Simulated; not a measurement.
# Angle-resolved view of WS2 on MoS2, part 2 of 3

Wanted: the spectral function of WS2 on MoS2 in each sheet's zone. Spin–orbit coupling is left out of the bands unless a step names it.

DFT, PBE, plane-wave PAW, default files, scalar-relativistic.

So far, gap on the k-mesh (eV): step 2 (relaxation) 1.39.

### Step 3. Unfolding onto the small cell

The two sheets share one cell, so nothing needs unfolding; each state is weighed by the sheet it lies on.

Input file input.yaml:

```yaml
crystal:
  lattice:
    - [3.159, 0.0, 0.0]
    - [-1.5795, 2.7357742506, 0.0]
    - [0.0, 0.0, 23.3615070246]
  atoms:
    - { symbol: S, position: [0.0, 0.0, 0.708923929] }
    - { symbol: W, position: [0.3333333333, 0.6666666667, 0.6414140735] }
    - { symbol: S, position: [0.0, 0.0, 0.5740120543] }
    - { symbol: S, position: [0.0, 0.0, 0.4241007294] }
    - { symbol: Mo, position: [0.6666666667, 0.3333333333, 0.3572059506] }
    - { symbol: S, position: [0.0, 0.0, 0.2902474802] }
kpoints:
  mp_grid: { grid: [12, 12, 1] }
scf:
  occupations: { method: fermi_dirac, width: 0.02 }
  n_extra_bands: 8
hamiltonian:
  xc: pbe
  pseudopotentials: { kind: paw }
output:
  forces: true
  write_potential: true
  volumetric_format: []
  efg: { contact_densities: true }
  dos:
    projected: true
    de: 0.05
    e_range: [-30, 12]
    method: { smearing: { sigma: 0.12, scheme: gaussian } }
  eigenstates:
    kpoints:
      - [-0.33333333, -0.33333333, 0.0]
      - [-0.36666667, -0.31666667, 0.0]
      - [-0.4, -0.3, 0.0]
      - [-0.43333333, -0.28333333, 0.0]
      - [-0.46666667, -0.26666667, 0.0]
      - [0.5, -0.25, 0.0]
      # [... 40 more points ...]
      - [-0.36666667, -0.36666667, 0.0]
      - [-0.35, -0.35, 0.0]
    e_range: [-6.0, 4.0]
    unfold:
      supercell_matrix: [[1, 1, 0], [-1, 0, 0], [0, 0, 1]]
      layers: { axis: 3, edges: [0.000609, 0.49906, 0.998562] }
efield:
  axis: 3
  dipole_correction: true
```

Run with:

```
dft run input.yaml --threads 4 --pin off --max-ram 12288MiB --backend cpu --events-out ev --progress --plain --runs-dir out
```

Numbers of over 12 decimals in the logs are rounded to 6 here.

Log:

```text
[...]
Mo, W: output.efg is read without spin–orbit coupling, which moves field gradients at and beside such atoms by some per cent and up to a factor of two; PAW files take it under magnetization.noncollinear and magnetization.spin_orbit
[...]
Crystal: 6 atoms, lattice volume = 201.897 Å³
Basis set: ecut = 420 eV, 3883 PW (Γ), exchange–correlation on 48×48×320 points (8 copies of the dense FFT grid, shifted against one another)
Bands: 34, of which v1, the nominal top of the filled ones, is band 26 counted from 1 (25 counted from 0)
Symmetry: 6 space group operations
[...]
k-points: 19 of 144 (time reversal used)
[...]
SCF iter   1: F=—  HF=-18954.188871 eV  |F-HF|=—  |Δ(HF+E_count)|=         —  Δρ=4.23e-3  dr2=5.74e-2  ethr=1.77e-3  p=0.009 e·Å  D=7.90e-3 V/Å  ΔV_dip=-0.18 eV  dr2_dipole=1.79e-4  V_vac-E_F(+/−)=4.86/5.05 eV  ⟨swp⟩=10.5  Hψ=3699  notcnv=0
[...]
SCF iter  10: F=-18954.195942 eV  HF=-18954.195942 eV  |F-HF|=7.73e-8  |Δ(HF+E_count)|=   3.76e-7  Δρ=3.47e-6  dr2=1.29e-8  ethr=1.92e-10  p=0.001 e·Å  D=8.31e-4 V/Å  ΔV_dip=-0.02 eV  dr2_dipole=5.49e-10  V_vac-E_F(+/−)=4.86/4.88 eV  ⟨swp⟩=18.5  Hψ=5737  notcnv=0
SCF 1 converged in 10 iterations: F = -18954.195942 eV  dr2 = 1.29e-8
[...]
NSCF: frozen V_eff on 48 k-points
efield: sawtooth ramp at fractional position 0.9496 (kept from the solve that this one continues, or follows in the run), width 0.1000; the density the first Hamiltonian is built on has a dipole p = 0.001 e·Å; the dipole correction subtracts the counter field D = 8.31e-4 V/Å, which shifts the + side's vacuum level by -0.02 eV against the − side's; the planar-averaged density in the ramp window peaks in size at 3.8e-6 e/Å³
WARN: The input density's exchange-correlation potential varies sharply where the density is thin. Do not read a vacuum level from v_tot or v_xc, or from such a field of the output density. On a cell that repeats whose density bears no net charge and no dipole along the vacuum's axis use v_es (v_loc + v_h of the components); under efield.dipole_correction with no amplitude use v_es + v_field, which holds any external [...]
SCF converged after 10 iterations
Free energy (F): -18954.195942 eV
[...]
Internal energy: -18954.195942 eV  (E = F + TS)
E sigma→0 (E₀):  -18954.195942 eV
Fermi energy:    3.843196 eV
Dipole field:    D = 0.000863 V/Å  (p = 0.000962 e·Å, saw-weighted, corrected)
Work function:   Φ+ = 4.8628 eV   Φ− = 4.8829 eV
[...]
--- Forces (eV/Å), atoms counted from 1 ---
  atom   1  S      0.00000000     0.00000000     0.08942777
  atom   2  W     -0.00000000     0.00000000     0.06892915
  atom   3  S     -0.00000000    -0.00000000    -0.00056215
  atom   4  S      0.00000000     0.00000000     0.02857768
  atom   5  Mo    -0.00000000     0.00000000    -0.04926536
  atom   6  S      0.00000000     0.00000000    -0.13712020
  max |Σ_I F_I| component: 1.31e-5 eV/Å
--- PAW observables at the nuclei: V_zz in 10²¹ V/m², potentials from the cell's mean, atoms counted from 1 ---
  atom   1  S  V_zz =    -4.619758   η = 0.0000   by run symmetry: allowed
            electrostatic potential = -1629.033197 V   contact ρ = 19770.466434 e/Å³
  atom   2  W  V_zz =   -16.727788   η = 0.0000   by run symmetry: allowed
            electrostatic potential = -14796.390157 V   contact ρ = 8821986.832512 e/Å³
  atom   3  S  V_zz =    -4.505158   η = 0.0000   by run symmetry: allowed
            electrostatic potential = -1629.050734 V   contact ρ = 19770.611601 e/Å³
  atom   4  S  V_zz =    -5.495719   η = 0.0000   by run symmetry: allowed
            electrostatic potential = -1628.986863 V   contact ρ = 19771.340854 e/Å³
  atom   5  Mo V_zz =    -7.360593   η = 0.0000   by run symmetry: allowed
            electrostatic potential = -6343.415549 V   contact ρ = 595254.949392 e/Å³
  atom   6  S  V_zz =    -5.643642   η = 0.0000   by run symmetry: allowed
            electrostatic potential = -1628.968389 V   contact ρ = 19771.191568 e/Å³
--- Band table (eV; the first three rows and the last of 19) ---
  k-point 0: bands = [... 22 lower, 1.4489, 1.4489, 2.6228, 3.1534, 5.6189, 5.6189, 5.8593, 5.8593, ... 4 higher]
  k-point 1: bands = [... 22 lower, 1.4855, 1.7766, 2.5976, 3.0683, 5.4790, 5.5648, 5.7430, 5.8007, ... 4 higher]
  k-point 2: bands = [... 22 lower, 1.4394, 1.8476, 2.4216, 2.7293, 5.0669, 5.3576, 5.4693, 5.5382, ... 4 higher]
  k-point 18: bands = [... 22 lower, 0.4075, 0.8070, 2.7899, 3.0161, 4.5453, 4.9387, 5.8297, 6.2865, ... 4 higher]
```

Wall time 13 s (4 threads of Arm Neoverse V2, shared host); peak memory 0.66 GiB.

In the SCF lines HF is the Harris–Foulkes energy and dr2 the Hartree energy of the density residual, in eV; the loop may stop once dr2 is under the threshold and the program's other checks hold. Hψ counts applications of the Hamiltonian.

This step gave:

| Property | Result |
| --- | --- |
| free energy | -18954.1959 eV |
| zero of energy | valence-band maximum |
| share of occupied states in no projected shell | 0.0118 of the occupied states in the window |
| ionisation potential, lower face | 5.572 eV |

A(k,E), total over k along the path and E. Zero: valence-band maximum.

Values in eV⁻¹, 12 rows by 16 columns, each cell a mean:
```
1.6 2.9 3.0 3.3 4.2 6.6 7.1 7.2 5.5 3.6 2.9 2.8 2.4 2.5 2.2 1.6
1.7 1.9 2.3 3.0 3.4 1.7 0.8 1.1 2.5 3.1 2.7 1.9 1.5 1.4 1.6 1.7
1.2 0.4 0.6 1.0 0.6 0.3 0.3 0.3 0.4 0.5 0.4 0.3 0.2 0.2 0.4 1.2
0.3 0.2 0.2 0.2 0.3 0.3 0.4 0.3 0.3 0.2 0.2 0.2 0.2 0.2 0.2 0.3
1.8 0.6 0.3 0.3 0.7 1.5 1.6 1.6 1.1 0.3 0.2 0.2 0.3 0.4 0.9 1.9
1.0 2.1 1.9 1.9 2.5 1.6 1.4 1.5 2.0 1.9 0.7 1.1 2.0 2.3 1.9 0.9
0.3 0.6 2.2 3.2 2.5 2.6 3.0 2.8 2.3 2.6 4.1 4.3 3.4 1.3 0.4 0.3
1.2 2.0 1.7 2.2 2.0 3.2 4.1 3.7 3.2 3.7 3.4 2.2 1.9 3.1 1.8 1.2
1.9 1.1 2.1 1.5 3.7 4.7 5.1 4.9 3.8 2.8 1.5 1.2 1.3 1.7 2.3 1.9
3.0 3.8 2.3 2.6 3.2 3.1 1.8 2.5 3.2 1.4 2.0 2.4 2.3 2.3 3.6 3.1
3.3 3.5 3.1 3.7 2.4 0.6 0.3 0.3 1.6 3.2 2.1 1.4 1.3 1.6 2.1 3.1
2.4 0.9 2.8 1.9 0.6 0.2 0.1 0.1 0.3 1.4 3.2 2.9 2.2 1.9 1.5 2.5
```
Columns: k along the path (Å⁻¹) from 0 to 3.14; rows upwards: E (eV) from -5.01 to 2.84.

A(k,E), top over k along the path and E. Zero: valence-band maximum.

Ten even steps from '_' (0.05 eV⁻¹) to '@' (4.68 eV⁻¹), each cell a mean:
```
____......--++++**##@@@@@@@@@@%%**--::--++++--------::______
__..::--::..::--====--......::====++++++--..________::::..__
::--......::::::::..__________..::::....______________..--::
::..______......________________________________________..::
____________________________________________________________
____________________________________________________________
____________________________________________________________
______________________......________________________________
--::..____________::::......::::______________________..::--
__..--..______..::::..........::::..____________..::--::..__
______::--------::..__________....::::____..::::--::..______
________..::--::::::::......::::....----==++++++..__________
______..::::::::::::--++****--::::::::==++--::::::__________
____..::::..........----==--==--::==++==::::....::--....____
..::::..__..------==::::..::::--**==::::::::::::::==--::::..
::::..__..--....==++++++++++++==----::..__........::::..::::
....__..::____::::--==******++--....::--::..________::......
------==::..::--------......----::..__..::------::::::++==--
::--++==--------::::__________::::::..____........::::----::
------::::::--..::..____________::::--..__________......::--
----::::--==::--..________________----==----::::::----------
..______----::..____________________::--==::........____....
```
Columns: k along the path (Å⁻¹) from 0 to 3.14; rows upwards: E (eV) from -5.01 to 2.84.

A(k,E), bottom over k along the path and E. Zero: valence-band maximum.

Values in eV⁻¹, 12 rows by 16 columns, each cell a mean:
```
1.26 1.94 2.05 1.54 1.57 3.45 4.24 4.11 2.54 1.58 0.82 1.01 1.33 1.36 1.20 1.23
0.54 1.20 1.47 1.82 2.34 1.29 0.58 0.79 1.79 2.14 2.15 1.69 1.33 1.26 1.12 0.52
0.96 0.32 0.42 0.72 0.37 0.19 0.16 0.17 0.23 0.33 0.27 0.21 0.18 0.17 0.34 0.98
0.16 0.10 0.11 0.13 0.14 0.15 0.18 0.16 0.14 0.12 0.10 0.10 0.10 0.10 0.11 0.16
0.73 0.21 0.12 0.14 0.30 0.64 0.72 0.70 0.46 0.15 0.11 0.12 0.15 0.19 0.32 0.76
0.68 1.12 0.81 0.84 1.33 0.96 0.78 0.84 1.10 0.90 0.35 0.64 1.12 1.18 1.07 0.65
0.15 0.35 1.37 1.78 1.24 1.26 1.25 1.30 1.20 1.45 2.10 2.07 1.60 0.72 0.21 0.14
0.66 1.03 0.83 1.15 0.95 1.58 2.39 1.98 1.47 1.74 1.66 1.14 1.00 1.63 0.97 0.64
0.98 0.55 1.12 0.69 1.87 2.42 2.52 2.47 2.01 1.44 0.72 0.57 0.62 0.74 1.22 1.00
1.57 2.13 1.21 1.40 1.74 1.57 0.86 1.21 1.75 0.80 1.02 1.23 1.18 1.17 1.80 1.66
1.81 1.63 1.78 2.25 1.18 0.23 0.13 0.16 0.66 1.92 1.45 0.94 0.77 0.88 1.10 1.64
1.24 0.27 1.12 0.55 0.16 0.07 0.06 0.06 0.10 0.35 1.25 1.38 1.14 0.85 0.56 1.29
```
Columns: k along the path (Å⁻¹) from 0 to 3.14; rows upwards: E (eV) from -5.01 to 2.84.

Peaks of A(k,E) at the labelled points: for each region the eleven nearest the zero at most, each over 6 % of that point's highest, and the highest may be left out; weight and spread sum the levels within three half widths or 0.3 eV, so near peaks share levels. Peaks of the spectral function, the first 40 of 63 rows:

```tsv
point	weight on	E (eV)	A (1/eV)	weight near the peak	rms spread of levels (eV)
K	total	-3.85	3.189	3	0.299
K	total	-3.37	3.831	2	0.08
K	total	-2.75	2.766	2	0.2
K	total	-2.35	2.579	2	0.2
K	total	-0.33	2.911	2	0.113
K	total	-0.17	2.913	2	0.113
K	total	1.39	2.512	2	0.197
K	total	1.77	2.547	2	0.197
K	total	2.69	2.625	2	0.228
K	top	-4.67	2.294	1.002	0.03
K	top	-4.15	1.845	1.006	0.149
K	top	-3.85	1.306	2.001	0.331
K	top	-3.43	2.365	1.324	0.178
K	top	-2.75	1.388	0.996	0.199
K	top	-2.35	1.219	0.996	0.199
K	top	-0.13	2.154	1	0.006
K	top	1.79	2.177	1	0.006
K	bottom	-4.47	2.534	1.326	0.136
K	bottom	-4.19	1.495	1.994	0.284
K	bottom	-3.85	1.883	0.999	0.15
K	bottom	-3.27	2.395	1	0.008
K	bottom	-2.75	1.378	1.004	0.199
K	bottom	-2.35	1.36	1.004	0.199
K	bottom	-0.37	2.168	1	0.007
K	bottom	1.39	2.193	1	0.001
K	bottom	2.67	2.29	0.991	0
Γ	total	-2.95	9.108	5	0.122
Γ	total	-1.81	8.873	5	0.076
Γ	total	-0.53	2.508	1	0
Γ	total	-0.01	2.43	1	0
Γ	total	2.79	10.36	8	0.173
Γ	top	-2.95	4.579	2.584	0.127
Γ	top	-1.71	4.705	2.416	0.073
Γ	top	-0.53	0.996	0.367	0
Γ	top	-0.01	1.47	0.631	0
Γ	bottom	-2.95	4.528	2.416	0.115
Γ	bottom	-1.85	5.432	2.584	0.029
Γ	bottom	-0.53	1.512	0.633	0
Γ	bottom	-0.01	0.961	0.369	0
Γ	bottom	2.49	5.478	4	0.127
```

The DOS has structure finer than the step of the table below, so its rows give means over 0.5 eV, whole bins alone (the curve runs from -16.7 to 2.56 eV). Peaks (eV: height): total -12.54: 9.19, -5.74: 6.38, -3.54: 9.88, -2.04: 7.04; S 3p -5.44: 3.86, -4.24: 3.75, -3.54: 6.33, -1.94: 5.16; Mo 4d -3.54: 1.83, -1.14: 1.91, 1.96: 3.08, 2.26: 2.97; S 3s -12.54: 7.37; W 5d -5.84: 1.13, -4.54: 1.10, -3.54: 1.35, -1.04: 1.70.

* holds the states left over by the projection beside any projected weight of its own, shared among the starred shells. The DOS by E, zero at the valence-band maximum; means over each step; 7 of 9 lines; values in states/eV/cell:

```tsv
E (eV)	total	S 3p	Mo 4d	S 3s	W 5d	W 6s	Mo 5p*
-16.0	0	0	0	0	0	0	0
-15.5	8.3e-5	0	0	4.6e-5	0	3.4e-5	0
-15.0	0.192	0.00541	8.9e-6	0.110	4.9e-4	0.0757	1.8e-6
-14.5	0.726	0.0249	0.00121	0.427	0.00469	0.156	6.6e-4
-14.0	1.12	0.0493	0.00820	0.704	0.0136	0.142	0.00401
-13.5	1.69	0.0758	0.0243	1.25	0.0416	0.123	0.00833
-13.0	5.00	0.172	0.170	4.09	0.285	0.102	0.0270
-12.5	6.96	0.136	0.591	5.58	0.515	0.0228	0.0307
-12.0	0.316	0.00354	0.0496	0.253	0.00822	4.9e-5	0.00118
-11.5	0	0	0	0	0	0	0
-11.0	0	0	0	0	0	0	0
-10.5	0	0	0	0	0	0	0
-10.0	0	0	0	0	0	0	0
-9.5	0	0	0	0	0	0	0
-9.0	0	0	0	0	0	0	0
-8.5	0	0	0	0	0	0	0
-8.0	0	0	0	0	0	0	0
-7.5	0	0	0	0	0	0	0
-7.0	0.0321	0.0204	6.2e-5	0.00170	0.00574	0.00359	2.4e-4
-6.5	1.08	0.659	0.0137	0.0587	0.222	0.0986	0.00794
-6.0	3.85	2.31	0.411	0.123	0.695	0.159	0.0301
-5.5	5.43	3.29	1.15	0.122	0.656	0.0406	0.0491
-5.0	2.56	1.71	0.333	0.116	0.310	0.0401	0.0216
-4.5	5.34	3.22	0.576	0.392	0.866	0.137	0.0519
-4.0	4.38	2.69	0.739	0.266	0.470	0.0249	0.0466
-3.5	6.89	4.35	1.24	0.128	1.03	0.00727	0.0585
-3.0	3.45	1.99	0.683	0.0347	0.651	0.0128	0.0340
-2.5	5.05	3.26	0.839	0.107	0.735	0.00363	0.0509
-2.0	6.25	4.58	0.713	0.174	0.624	0.0140	0.0690
-1.5	3.89	2.88	0.459	0.0596	0.381	0.0109	0.0487
-1.0	5.09	1.86	1.59	0.0786	1.37	0.0289	0.0654
-0.5	2.38	0.695	0.725	0.0317	0.853	0.0132	0.0275
0.0	0.336	0.106	0.0550	0.00891	0.158	6.6e-4	0.00336
0.5	4.0e-4	1.4e-4	7.9e-5	1.2e-5	1.5e-4	3.1e-7	4.3e-6
1.0	0.00535	8.8e-4	0.00404	9.3e-6	4.2e-5	0	5.1e-5
1.5	1.57	0.526	0.837	0.0195	0.105	0.00324	0.0315
2.0	5.77	1.85	2.66	0.0720	0.924	0.0348	0.0991
```

This run's widths, added to any smearing of the DOS itself: Gaussian 0.6 eV, Lorentzian 0.2 eV. Table of intensity by binding energy, zero at the valence-band maximum; values in % of the maximum within 13 eV:

```tsv
binding energy (eV)	21.2 eV	100 eV	400 eV	1486.7 eV	9251.7 eV
-1	2.08	1.34	1.04	1.16	0.689
0	22.1	9.74	8.07	12.3	7.71
1	96.2	52.3	42.3	53.9	31.9
2	91.2	94.6	66.8	45.9	23.1
3	81.1	65.5	48.3	42.5	22.8
4	80.5	71.9	54.0	45.3	26.4
5	61.8	59.1	43.7	34.6	20.1
6	67.6	58.8	42.9	36.5	22.7
7	8.16	8.39	5.85	4.43	2.93
8	1.38	1.43	1.09	0.931	0.640
9	0.725	0.939	0.770	0.693	0.542
10	0.468	0.962	0.860	0.817	0.730
11	0.332	1.71	1.67	1.67	1.64
12	-	19.4	20.5	22.4	23.7
13	-	87.2	86.5	83.5	83.5
14	-	19.4	19.3	18.0	21.0
15	-	6.31	6.15	5.30	6.15
16	-	0.762	0.735	0.684	0.715
```

Maxima picked by a test of local sharpness, so broad peaks and shoulders can be missing; peaks within 0.45 eV of a curve's cut are left out. Valence peaks, by row:

```tsv
photon energy (eV)	binding energy (eV)	height (% of the maximum within 13 eV)	main shell	its share (%)
21.2	5.71	77.79	W 5d	57.32
21.2	4.51	84.17	W 5d	54.86
21.2	3.56	100	W 5d	56
21.2	2.26	97.74	W 5d	49.56
21.2	0.9602	96.99	W 5d	74.11
100	12.76	100	S 3s	91.08
100	5.76	64.89	S 3p	80.17
100	4.51	80.87	S 3p	77.71
100	3.61	85.04	S 3p	82.52
100	2.16	97.64	S 3p	86.42
400	12.76	100	S 3s	91.58
400	5.71	48.81	S 3p	70.35
400	4.51	59.59	S 3p	68.25
400	3.61	62.64	S 3p	73
400	2.16	69	S 3p	78.64
1487	12.71	100	S 3s	82.53
1487	5.71	42.71	W 5d	56.48
1487	4.46	48.34	W 5d	51.59
1487	3.56	53.02	W 5d	57.14
1487	2.26	49.82	W 5d	52.61
1487	0.9602	54.52	W 5d	71.31
9252	12.71	100	S 3s	87.44
9252	5.76	25.3	W 5d	66.2
9252	4.46	29.73	W 5d	58.12
9252	3.61	28.72	W 5d	72.35
9252	2.31	25.63	W 5d	71.56
9252	0.9102	32.53	W 5d	83.62
```

The planar mean, electrostatic potential oscillates, so the rows of the table below give means over windows of 1 Å about each position, cut where the curve ends. Its maxima inside the range that stand out by 2 % of the span (Å: eV): 7.4: -6.56, 9.2: -6.68, 11.7: 5.08, 14.0: -6.89, 15.9: -6.77. Its minima: 6.9: -8.25, 8.3: -19.0, 9.8: -8.29, 13.6: -8.33, 15.0: -17.9, 16.4: -8.30.

From the valence-band maximum. Table of planar mean, electrostatic potential by z; means over each step:

```tsv
z (Å)	planar mean, electrostatic potential (eV)
0	5.56
1	5.57
2	5.57
3	5.57
4	5.56
5	5.28
6	0.0295
7	-7.60
8	-14.2
9	-10.6
10	-6.91
11	2.97
12	4.46
13	-4.23
14	-8.32
15	-15.7
16	-8.15
17	-3.90
18	4.72
19	5.52
20	5.55
21	5.55
22	5.55
23	5.56
```

Shapes are the site's partial DOS without matrix elements, which overweights lines from ligand s bands. Intensity against emission energy less the core level's binding energy, zero at the valence-band maximum; read off at these points; values in % of the unpolarised maximum:

```tsv
emission energy less the core level's binding energy (eV)	S K-beta	S K-beta, E along x	S K-beta, E along y	S K-beta, E along z	S L2,3	W L-beta5	Mo L-beta2
-16.50	0.372	0.357	0.357	0.403	0.112	9.15	2.34
-16.00	0.436	0.412	0.412	0.486	0.180	10.4	2.80
-15.50	0.561	0.507	0.507	0.668	0.696	12.0	3.48
-15.00	0.842	0.718	0.718	1.09	3.70	13.8	4.53
-14.50	1.34	1.15	1.15	1.73	9.89	15.9	6.26
-14.00	2.02	1.81	1.81	2.43	17.5	18.2	9.20
-13.50	2.95	2.75	2.75	3.33	38.5	20.3	13.8
-13.00	3.82	3.54	3.54	4.38	84.8	22.1	19.2
-12.50	3.34	2.95	2.95	4.14	90.1	23.1	21.5
-12.00	1.98	1.73	1.73	2.47	28.9	23.5	18.3
-11.50	1.30	1.22	1.22	1.46	2.81	23.6	13.2
-11.00	1.20	1.17	1.17	1.25	0.483	23.7	9.65
-10.50	1.29	1.29	1.29	1.30	0.254	24.2	8.02
-10.00	1.48	1.50	1.50	1.46	0.165	25.4	7.55
-9.50	1.78	1.81	1.81	1.71	0.119	27.4	7.83
-9.00	2.21	2.27	2.27	2.09	0.0921	30.4	8.74
-8.50	2.90	3.01	3.01	2.68	0.0761	34.4	10.4
-8.00	4.10	4.32	4.32	3.66	0.0685	39.7	13.1
-7.50	6.74	7.26	7.26	5.70	0.0872	46.3	17.6
-7.00	14.1	15.6	15.6	11.2	0.375	53.9	25.4
-6.50	31.5	35.2	35.2	24.2	1.38	62.3	38.3
-6.00	56.6	63.1	63.1	43.6	2.43	70.8	55.3
-5.50	71.4	78.8	78.8	56.8	2.72	78.8	69.7
-5.00	73.7	74.7	74.7	71.7	3.99	85.8	78.0
-4.50	81.9	73.1	73.1	99.4	6.94	91.6	85.5
-4.24	86.7	77.9	77.9	104	7.01	94.1	90.0
-4.00	90.2	85.5	85.5	99.8	5.88	96.0	93.9
-3.50	92.0	97.1	97.1	81.8	2.94	98.8	99.3
-3.00	86.0	90.2	90.2	77.8	1.54	100.0	99.7
-2.50	93.8	88.8	88.8	104	2.45	99.4	97.6
-2.14	99.9	88.6	88.6	123	3.11	97.9	96.1
-2.00	99.1	86.3	86.3	125	3.03	97.1	95.6
-1.94	98.2	84.9	84.9	125	2.95	96.7	95.4
-1.50	81.5	68.1	68.1	108	1.96	93.0	94.7
-1.00	55.2	45.5	45.5	74.7	1.46	86.9	90.0
-0.50	31.1	25.6	25.6	42.1	0.834	78.8	73.8
0.00	14.9	12.1	12.1	20.4	0.290	69.3	51.3
0.50	7.27	6.04	6.04	9.73	0.0616	59.4	33.2
1.00	4.33	3.75	3.75	5.50	0.0199	50.1	22.0
```

[end of part 2 of 3]

[Logs are printed without paths, hosts, clocks, repeated set-up lines and the standing remarks that a program may print on its own settings, such as how far it seeks lower states.]

[Hosts, paths, dates, database ids (printed as entryN), source tags and the programs' standing remarks are cut or masked in the printed files.]

[Maps of the electrostatic potential energy from the program leave out the sawtooth potential of an applied field or a dipole correction, so their vacuum need not be flat; work functions include it.]
